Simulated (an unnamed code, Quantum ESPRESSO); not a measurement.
**CoSi2 [001], fluorite: uniaxial strain and lateral response**

The c axis is held at a set length while the cell relaxes sideways. How do the lateral strain and the stress follow? The strained cell has c along the load; unstrained it is a = 3.7518 Å, b = 3.7518 Å, c = 5.3059 Å, α = 90.00°, β = 90.00°, γ = 90.00°, with 6 atoms.

Calculated with Quantum ESPRESSO 7.5, PBEsol, PseudoDojo 0.4.1 norm-conserving potentials, cutoff 1170 eV, Fermi–Dirac smearing 0.05 eV, k-mesh 12×12×8, no spin polarisation, no spin-orbit coupling.

Relaxed positions at 0 %:

```
atom       x       y       z
  Co  0.0000  0.0000  0.0000
  Co  0.5000  0.5000  0.5000
  Si  0.5000  0.0000  0.2500
  Si  0.5000  0.0000  0.7500
  Si  0.0000  0.5000  0.7500
  Si  0.0000  0.5000  0.2500
```

| ε_c (%) | a (Å) | c (Å) | ε_a (%) | σ (GPa, tension positive) |
| --- | --- | --- | --- | --- |
| −3 | 3.7936 | 5.1467 | 1.113 | −5.08 |
| −2 | 3.7796 | 5.1997 | 0.740 | −3.19 |
| −1 | 3.7658 | 5.2528 | 0.372 | −1.48 |
| 0 | 3.7518 | 5.3059 | 0.000 | 0.06 |
| 1 | 3.7378 | 5.3589 | −0.372 | 1.47 |
| 3 | 3.7111 | 5.4650 | −1.086 | 4.04 |

**Question.** Fit both responses and give the free strain and the stress at +2 %, a row left out above.

Least squares with y = y0 + y1 ε + y2 ε² (ε in %) gives ε_a = −0.001 + (−0.3671) ε + (0.0016) ε² and σ = 0.07 + (1.513) ε + (−0.064) ε² GPa. The linear terms put the ratio of free to applied strain at −0.367 and the Young modulus at 151 GPa.

At +2 % the free strain comes out as −0.729 %. The run itself gives −0.736 %, so the estimate misses by 0.007 %; the fitted rows themselves lie up to 0.006 % off the law.

The stress comes out as 2.83 GPa. The run itself gives 2.78 GPa, so the estimate misses by 0.05 GPa; the fitted rows themselves lie up to 0.04 GPa off the law.

Along a cube axis ν = C12/(C11 + C12) and Y = (C11 − C12)(C11 + 2C12)/(C11 + C12), so C11 = Y(1 − ν)/[(1 + ν)(1 − 2ν)] = 263 GPa and C12 = 153 GPa.

The negative ε² term means that the crystal stiffens in compression and softens in tension.

The same fit over all rows at other levels or in other programs gives the strain ratio = −0.376 with PBEsol (unnamed code) and −0.376 with PBEsol (Quantum ESPRESSO, GBRV).

Measured cost of this study's runs, whether or not they are used above (cell relaxation, PBEsol, CoSi2), on shared hosts:

| program | atoms | k-mesh | cutoff | hardware | runs | wall time |
| --- | --- | --- | --- | --- | --- | --- |
| unnamed code | 3 | 14×14×14 | 600 eV | 4 threads of Arm Neoverse V1 | 1 | 7.8 s |
| unnamed code | 6 | 12×12×8 | 600 eV | 4 threads of Arm Neoverse V1 | 7 | 19 to 34 s each |

[Logs are printed without paths, hosts, clocks, repeated set-up lines and the standing remarks that a program may print on its own settings, such as how far it seeks lower states.]
